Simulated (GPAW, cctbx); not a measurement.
# By hand: from a DFT structure factor to an extinction distance in ZnAu

ZnAu, Pm-3m (no. 221), a = 3.1910 Å, b = 3.1910 Å, c = 3.1910 Å, α = 90.00°, β = 90.00°, γ = 90.00°.

| atom | mult. | x | y | z |
| --- | --- | --- | --- | --- |
| Au1 | 1 | 1/2 | 1/2 | 1/2 |
| Zn1 | 1 | 0 | 0 | 0 |

The structure was built from the caesium chloride structure type, with a starting volume within about 10 % of a database entry's, and then relaxed; it need not be the stable form.

A DFT run (GPAW, PBE, 450 eV, 7×7×7 k-points, Fermi–Dirac width 0.1 eV) gives the static X-ray structure factor of 011 as 88.585 e for the conventional cell; superposed free atoms give 88.852 e. **Problem.** Find the Fourier component V of the crystal potential and the two-beam extinction distance at 200 kV in both cases.

### 1. Geometry

The cell volume is Ω = 32.49 Å³ and d(011) = 2.2564 Å, so g = 1/d = 0.4432 Å⁻¹.

### 2. The nuclei

Electrons feel nuclei as well as electrons, so the nuclear charges are summed with the same phases.

Phase sums Σ exp(2πi h·x), turned so that the total is real and positive: Au +1.000, Zn +1.000. Then F_Z = 79 × (+1.000) + 30 × (+1.000) = 109.00 e. The electron term has the same sign for this reflection.

### 3. Mott–Bethe

Poisson's equation, term by term, gives V = (e/4πε₀)(F_Z − F)/(πΩg²), with e/4πε₀ = 14.3996 V Å.

The prefactor is 14.3996 × 2.2564²/(π × 32.49) = 0.71819 V per electron. Free atoms: (109.00 − 88.852) × 0.71819 = 14.470 V. Crystal: (109.00 − 88.585) × 0.71819 = 14.662 V. F changes by -0.30 % and V by +1.3 %: the same 0.27 e is measured against F_Z − F = 20.1 e in place of F = 88.9 e.

### 4. Extinction distance

In the two-beam case ξ = 1/(λU) with U = 2γm₀eV/h², that is ξ = 150.41 V Å²/(γλV).

At 200 kV, λ = 0.02508 Å and γ = 1.3914. Free atoms: ξ = 298 Å. Crystal: ξ = 294 Å. The thickness fringes go as sin²(πt/ξ), so the two patterns slip by a quarter of a period when t|1/ξ₁ − 1/ξ₀| = 1/4, at t ≈ 562 nm. Thermal motion, absorption and many-beam coupling, left out here, change a real pattern.

### 5. Answer

V(011) is 14.66 V against 14.47 V, and ξ is 294 against 298 Å. Limits: static atoms, two beams.

Run times and hardware (ZnAu), on shared hosts:

| program | run | level | atoms | k-mesh | cutoff | hardware | wall time |
| --- | --- | --- | --- | --- | --- | --- | --- |
| GPAW | relaxation | PBE | 2 | 6×6×6 | 570 eV | 4 MPI ranks of Arm Neoverse V1 | 11 s |
| GPAW | SCF and density | PBE | 2 | 7×7×7 | 450 eV | 4 MPI ranks of Arm Neoverse V1 | 5.2 s |
| cctbx | structure factors | – | – | – | – | 1 thread of Arm Neoverse V1 | 0.29 s |

Each time is that of one step. Some steps read the files of earlier runs, which need not all be listed here.
